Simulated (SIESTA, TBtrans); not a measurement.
# Green-function transport: 1 layer of Pt in Li(100), on the host's in-plane sites, first of a series, part 2 of 2

Aim: the trend of the conductance over a series that starts from 1 layer of Pt in Li(100), on the host's in-plane sites. The current runs along the third cell vector; the first and last atoms are layers of the leads.

SIESTA 5.4.2 and TBtrans 5.4.2; PBE, numerical atomic orbitals (DZP), PseudoDojo norm-conserving files converted to PSML; Green functions with half-infinite leads (the session's first sound run).

So far, conductance (G₀): step 4 (T(E) at 0 V, 14 atoms, case layers 1) 0.657; step 6 (2 layers of Pt in Li(100), on the host's in-plane sites, case …) 0.411; step 8 (16 atoms, case layers 3) 0.530.

### Step 10. T(E) at 0 V, 16 atoms, case layers 4

This step: PBE, numerical atomic orbitals (DZP), PseudoDojo norm-conserving files converted to PSML; Hamiltonian of the periodic cell between leads' self-energies (TBtrans 5.4.2).

File TBT.fdf:

```
TS.Voltage 0 eV
TBT.HS DEV.TSHS
%block TBT.k
  14 0 0 0.0
  0 14 0 0.0
  0 0 1 0.0
%endblock TBT.k
%block TBT.Contour.line
  from -1.02 eV to 1.02 eV
  delta 0.04 eV
  method mid-rule
%endblock TBT.Contour.line
TBT.T.Bulk true
TBT.DOS.Gf true
TBT.T.Eig 0
TBT.Elecs.Eta 0.0001 eV
%include DEV.fdf
```

Launch:

```console
OMP_NUM_THREADS=1 mpirun -n 4 tbtrans TBT.fdf > s3.tbt0.out
```

It took 12 s on 4 MPI ranks of Arm Neoverse N1, shared host; peak memory 0.19 GiB.

One spin. The transmission by energy, zero at the Fermi level:

energy (eV), transmission and a bar from the least value:
```
   -1.000      0.361 ##
   -0.960      0.355 #
   -0.880      0.346 
   -0.840      0.376 ###
   -0.800      0.397 ######
   -0.720      0.534 #####################
   -0.680      0.569 ########################
   -0.640      0.527 ####################
   -0.560      0.548 ######################
   -0.520      0.468 #############
   -0.440      0.492 ################
   -0.400      0.542 #####################
   -0.360      0.568 ########################
   -0.280      0.599 ############################
   -0.240      0.606 #############################
   -0.200      0.620 ##############################
   -0.120      0.604 ############################
   -0.080      0.607 #############################
   -0.040      0.579 ##########################
    0.000      0.573 #########################
    0.040      0.570 ########################
    0.080      0.495 ################
    0.120      0.492 ################
    0.200      0.499 #################
    0.240      0.499 #################
    0.280      0.494 ################
    0.320      0.517 ###################
    0.360      0.500 #################
    0.400      0.488 ################
    0.440      0.475 ##############
    0.520      0.482 ###############
    0.560      0.504 #################
    0.640      0.547 ######################
    0.680      0.561 ########################
    0.720      0.570 #########################
    0.760      0.571 #########################
    0.800      0.569 ########################
    0.840      0.561 ########################
    0.880      0.546 ######################
    0.960      0.520 ###################
    1.000      0.522 ###################
```

The conductance is 0.569 G0, 13 % under that of the case layers 1. Per area that is a resistance of 0.00268 Ω µm², or 1.44 fΩ m² once the contact resistance of the lead's 1.225 channels (thermal mean) is taken off.

### Step 11. Self-consistent junction, 0 V, 18 atoms, case layers 5

This step: PBE, numerical atomic orbitals (DZP), PseudoDojo norm-conserving files converted to PSML; periodic run of the junction (SIESTA 5.4.2).

System of this step: 5 layers of Pt in Li(100), on the host's in-plane sites. The cell holds 18 atoms: 13 Li and 5 Pt. Cell: a = 3.440 Å, b = 3.440 Å, c = 28.969 Å, α = 90.0°, β = 90.0°, γ = 90.0°. Regions: left electrode layer, 4 atoms (4 Li); scattering region, 10 atoms (5 Li and 5 Pt); right electrode layer, 4 atoms (4 Li). The structure's axis is c.

Changed here: layers 5.

File DEV.fdf:

```
SystemLabel DEV
NumberOfAtoms 18
NumberOfSpecies 2
%block ChemicalSpeciesLabel
  1 3 Li
  2 78 Pt
%endblock ChemicalSpeciesLabel
LatticeConstant 1.0 Ang
%block LatticeVectors
  3.440000 0.000000 0.000000
  0.000000 3.440000 0.000000
  0.000000 0.000000 28.969440
%endblock LatticeVectors
AtomicCoordinatesFormat Ang
%block AtomicCoordinatesAndAtomicSpecies
  0.000000 0.000000 0.860000 1
  1.720000 1.720000 2.580000 1
  0.000000 0.000000 4.300000 1
  1.720000 1.720000 6.020000 1
  0.000000 0.000000 7.740000 1
  1.720000 1.720000 9.460000 1
  0.000000 0.000000 10.980944 2
  1.720000 1.720000 12.302832 2
  0.000000 0.000000 13.624720 2
  1.720000 1.720000 14.946608 2
  0.000000 0.000000 16.268496 2
  1.720000 1.720000 17.789440 1
  0.000000 0.000000 19.509440 1
  1.720000 1.720000 21.229440 1
  0.000000 0.000000 22.949440 1
  1.720000 1.720000 24.669440 1
  0.000000 0.000000 26.389440 1
  1.720000 1.720000 28.109440 1
%endblock AtomicCoordinatesAndAtomicSpecies
XC.Functional GGA
XC.Authors PBE
PAO.BasisSize DZP
PAO.EnergyShift 0.01 Ry
PAO.SplitNorm 0.15
Mesh.Cutoff 300 Ry
ElectronicTemperature 300 K
Spin non-polarized
MaxSCFIterations 200
SCF.MustConverge true
SCF.DM.Tolerance 0.0001
SCF.H.Tolerance 0.001 eV
SCF.Mixer.Method Pulay
SCF.Mixer.Weight 0.05
SCF.Mixer.History 10
WriteMullikenPop 1
PAO.Polarization.NonPerturbative true
%block kgrid.MonkhorstPack
  8 0 0 0.0
  0 8 0 0.0
  0 0 2 0.0
%endblock kgrid.MonkhorstPack
%block TS.Elecs
  Left
  Right
%endblock TS.Elecs
%block TS.Elec.Left
  HS ELEC.TSHS
  DM-init bulk
  chemical-potential Left
  semi-inf-direction -A3
  electrode-position 1
  bulk true
  Eta 0.0001 eV
  Out-of-core true
  tbt.Out-of-core false
%endblock TS.Elec.Left
%block TS.Elec.Right
  HS ELEC.TSHS
  DM-init bulk
  chemical-potential Right
  semi-inf-direction +A3
  electrode-position end -1
  bulk true
  Eta 0.0001 eV
  Out-of-core true
  tbt.Out-of-core false
%endblock TS.Elec.Right
%block TS.ChemPots
  Left
  Right
%endblock TS.ChemPots
%block TS.ChemPot.Left
  mu V/2
  contour.eq
    begin
      C-Left
      T-Left
    end
%endblock TS.ChemPot.Left
%block TS.Contour.C-Left
  part circle
  from -120.0 eV + V/2 to -10 kT + V/2
  points 40
  method g-legendre
%endblock TS.Contour.C-Left
%block TS.Contour.T-Left
  part tail
  from prev to inf
  points 10
  method g-fermi
%endblock TS.Contour.T-Left
%block TS.ChemPot.Right
  mu -V/2
  contour.eq
    begin
      C-Right
      T-Right
    end
%endblock TS.ChemPot.Right
%block TS.Contour.C-Right
  part circle
  from -120.0 eV - V/2 to -10 kT - V/2
  points 40
  method g-legendre
%endblock TS.Contour.C-Right
%block TS.Contour.T-Right
  part tail
  from prev to inf
  points 10
  method g-fermi
%endblock TS.Contour.T-Right
TS.Elecs.Neglect.Principal true
TS.Contours.Eq.Pole 2.5 eV
%block TS.Contours.nEq
  neq
%endblock TS.Contours.nEq
%block TS.Contour.nEq.neq
  part line
  from -|V|/2 - 5 kT to |V|/2 + 5 kT
  delta 0.02 eV
  method mid-rule
%endblock TS.Contour.nEq.neq
Diag.ParallelOverK true
SaveElectrostaticPotential true
DM.UseSaveDM true
SolutionMethod diagon
TS.HS.Save true
```

Launch:

```console
OMP_NUM_THREADS=1 mpirun -n 4 siesta DEV.fdf > s4.scf0.out
```

The job ended after 3.8 min (4 MPI ranks; peak memory 0.95 GiB).

Counted from each run's Fermi level, the end layer's on-site energies lie 0.013 eV from those of the bulk electrode, a small step on average. The largest force on an atom between the electrode layers is 1.5 eV/Å, so this geometry lies well off its minimum at this level.

### Step 12. T(E) at 0 V, 18 atoms, case layers 5

This step: PBE, numerical atomic orbitals (DZP), PseudoDojo norm-conserving files converted to PSML; Hamiltonian of the periodic cell between leads' self-energies (TBtrans 5.4.2).

TBT.fdf is that of step 10.

Launch:

```console
OMP_NUM_THREADS=1 mpirun -n 4 tbtrans TBT.fdf > s4.tbt0.out
```

The job ended after 13 s (4 MPI ranks; peak memory 0.2 GiB).

One spin. Transmission against energy, zero at the Fermi level:

energy (eV), transmission and a bar from the least value:
```
   -1.000      0.423 
   -0.920      0.518 ###########
   -0.800      0.542 #############
   -0.720      0.537 #############
   -0.680      0.567 ################
   -0.600      0.467 #####
   -0.520      0.464 #####
   -0.440      0.501 #########
   -0.360      0.690 ##############################
   -0.320      0.667 ###########################
   -0.240      0.655 ##########################
   -0.160      0.610 #####################
   -0.040      0.582 ##################
    0.000      0.625 #######################
    0.040      0.591 ###################
    0.160      0.542 #############
    0.240      0.524 ###########
    0.320      0.576 #################
    0.360      0.594 ###################
    0.440      0.559 ###############
    0.520      0.526 ############
    0.600      0.565 ################
    0.720      0.646 #########################
    0.760      0.666 ###########################
    0.800      0.665 ###########################
    0.920      0.635 ########################
    1.000      0.591 ###################
```

The conductance is 0.598 G0, 9.0 % under that of the case layers 1. Per area that is a resistance of 0.00255 Ω µm², or 1.31 fΩ m² once the contact resistance of the lead's 1.225 channels (thermal mean) is taken off.

### Step 13. Self-consistent junction, 0 V, 18 atoms, case layers 6

This step: PBE, numerical atomic orbitals (DZP), PseudoDojo norm-conserving files converted to PSML; periodic run of the junction (SIESTA 5.4.2).

System of this step: 6 layers of Pt in Li(100), on the host's in-plane sites. The cell holds 18 atoms: 12 Li and 6 Pt. Cell: a = 3.440 Å, b = 3.440 Å, c = 28.571 Å, α = 90.0°, β = 90.0°, γ = 90.0°. Regions: left electrode layer, 4 atoms (4 Li); scattering region, 10 atoms (4 Li and 6 Pt); right electrode layer, 4 atoms (4 Li). The structure's axis is c.

Changed here: layers 6.

Edit DEV.fdf of step 11 so:

```diff
@@ -11,3 +11,3 @@
   0.000000 3.440000 0.000000
-  0.000000 0.000000 28.969440
+  0.000000 0.000000 28.571328
 %endblock LatticeVectors
@@ -26,9 +26,9 @@
   0.000000 0.000000 16.268496 2
-  1.720000 1.720000 17.789440 1
-  0.000000 0.000000 19.509440 1
-  1.720000 1.720000 21.229440 1
-  0.000000 0.000000 22.949440 1
-  1.720000 1.720000 24.669440 1
-  0.000000 0.000000 26.389440 1
-  1.720000 1.720000 28.109440 1
+  1.720000 1.720000 17.590384 2
+  0.000000 0.000000 19.111328 1
+  1.720000 1.720000 20.831328 1
+  0.000000 0.000000 22.551328 1
+  1.720000 1.720000 24.271328 1
+  0.000000 0.000000 25.991328 1
+  1.720000 1.720000 27.711328 1
 %endblock AtomicCoordinatesAndAtomicSpecies
```

Launch:

```console
OMP_NUM_THREADS=1 mpirun -n 4 siesta DEV.fdf > s5.scf0.out
```

Run time: 3.8 min. Hardware: 4 MPI ranks; peak memory 0.94 GiB.

Counted from each run's Fermi level, the end layer's on-site energies lie 2.2e-4 eV from those of the bulk electrode, a small step on average. The largest force on an atom between the electrode layers is 1.4 eV/Å, so this geometry lies well off its minimum at this level.

### Step 14. T(E) at 0 V, 18 atoms, case layers 6

This step: PBE, numerical atomic orbitals (DZP), PseudoDojo norm-conserving files converted to PSML; Hamiltonian of the periodic cell between leads' self-energies (TBtrans 5.4.2).

TBT.fdf is that of step 12.

Launch:

```console
OMP_NUM_THREADS=1 mpirun -n 4 tbtrans TBT.fdf > s5.tbt0.out
```

Wall time 15 s (4 MPI ranks); peak memory 0.21 GiB.

One spin. Transmission against energy, zero at the Fermi level:

```csv
energy (eV),transmission
-1.000,0.446
-0.920,0.537
-0.880,0.534
-0.800,0.498
-0.720,0.499
-0.640,0.565
-0.600,0.462
-0.520,0.508
-0.440,0.591
-0.360,0.605
-0.320,0.665
-0.280,0.703
-0.240,0.664
-0.160,0.723
-0.120,0.681
-0.040,0.607
0.000,0.542
0.040,0.529
0.120,0.514
0.160,0.504
0.240,0.412
0.320,0.442
0.360,0.444
0.440,0.493
0.520,0.569
0.600,0.611
0.640,0.597
0.720,0.551
0.800,0.550
0.880,0.539
0.920,0.535
1.000,0.532
```

The conductance is 0.561 G0, 15 % under that of the case layers 1. Per area that is a resistance of 0.00272 Ω µm², or 1.48 fΩ m² once the contact resistance of the lead's 1.225 channels (thermal mean) is taken off.

### Step 15. The series together

The series side by side:

```csv
case,conductance (G₀)
layers 1,0.6573
layers 2,0.4115
layers 3,0.5296
layers 4,0.5693
layers 5,0.5979
layers 6,0.5610
```

The runs together. The transmission by energy, zero at the Fermi level:

```csv
energy (eV),layers 1,layers 2,layers 3,layers 4,layers 5,layers 6
-1.000,0.336,0.491,0.488,0.361,0.423,0.446
-0.920,0.383,0.511,0.595,0.335,0.518,0.537
-0.800,0.459,0.376,0.664,0.397,0.542,0.498
-0.720,0.506,0.433,0.714,0.534,0.537,0.499
-0.640,0.551,0.363,0.736,0.527,0.464,0.565
-0.600,0.574,0.387,0.719,0.541,0.467,0.462
-0.520,0.610,0.469,0.673,0.468,0.464,0.508
-0.440,0.626,0.563,0.620,0.492,0.501,0.591
-0.400,0.623,0.554,0.590,0.542,0.529,0.606
-0.320,0.613,0.496,0.558,0.588,0.667,0.665
-0.200,0.631,0.468,0.476,0.620,0.610,0.719
-0.120,0.640,0.399,0.417,0.604,0.604,0.681
0.000,0.654,0.415,0.542,0.573,0.625,0.542
0.120,0.739,0.527,0.599,0.492,0.536,0.514
0.200,0.773,0.602,0.634,0.499,0.508,0.510
0.320,0.748,0.673,0.627,0.517,0.576,0.442
0.400,0.735,0.666,0.649,0.488,0.575,0.468
0.480,0.718,0.630,0.586,0.465,0.529,0.511
0.600,0.709,0.644,0.627,0.529,0.565,0.611
0.720,0.701,0.620,0.675,0.570,0.646,0.551
0.760,0.698,0.623,0.688,0.571,0.666,0.552
0.800,0.685,0.618,0.694,0.569,0.665,0.550
0.880,0.664,0.609,0.658,0.546,0.645,0.539
1.000,0.642,0.584,0.638,0.522,0.591,0.532
```

### Step 16. Trend over the series

This step: conductance over a series of junctions (SIESTA post-processed).

The members are gathered to read the trend.

The conductance by layers:

```csv
layers,"conductance (G0 = 2e²/h, a cell)"
1.00,0.657
2.00,0.411
3.00,0.530
4.00,0.569
5.00,0.598
6.00,0.561
```

### Step 17. Outcome

```
conductance, layers 1 : 0.657 G₀
conductance, layers 6 : 0.561 G₀
```

In words: The conductance goes from 0.657 to 0.561 G0 as the number of layers goes from 1 to 6, not monotonically: its largest value, 0.657 G0, lies at 1 and its least, 0.411 G0, at 2. In the case layers 1 the junction passes 54 % of what the lead's channels allow. The geometry stands as built, unrelaxed; at zero bias the first case bears forces up to 0.77 eV/Å on atoms away from the electrode layers. In the case layers 2 T(E) doesn't run one way near the Fermi level; it lies from 0.34 to 0.49 within 0.08 eV. The transverse mesh and the energy step were not refined, so the conductance is not shown to be converged. The film keeps the host's in-plane lattice and layer stacking, a strained phase that need not be stable. On a (100) face fcc and bcc stackings are joined by the ratio c/a, 1 for bcc and 1.41 for fcc; the thickest film has 0.77. Spin-orbit coupling is left out. Of the session's 22 records, 8 are not shown: repeated electrode runs and relaxations, cycles of the same form as earlier ones, some side tests of settings, or summaries that rest on unsound runs.

[Logs are printed without paths, hosts, clocks, repeated set-up lines and the standing remarks that a program may print on its own settings, such as how far it seeks lower states.]

[Hosts, paths, dates, database ids (printed as entryN), source tags and the programs' standing remarks are cut or masked in the printed files.]
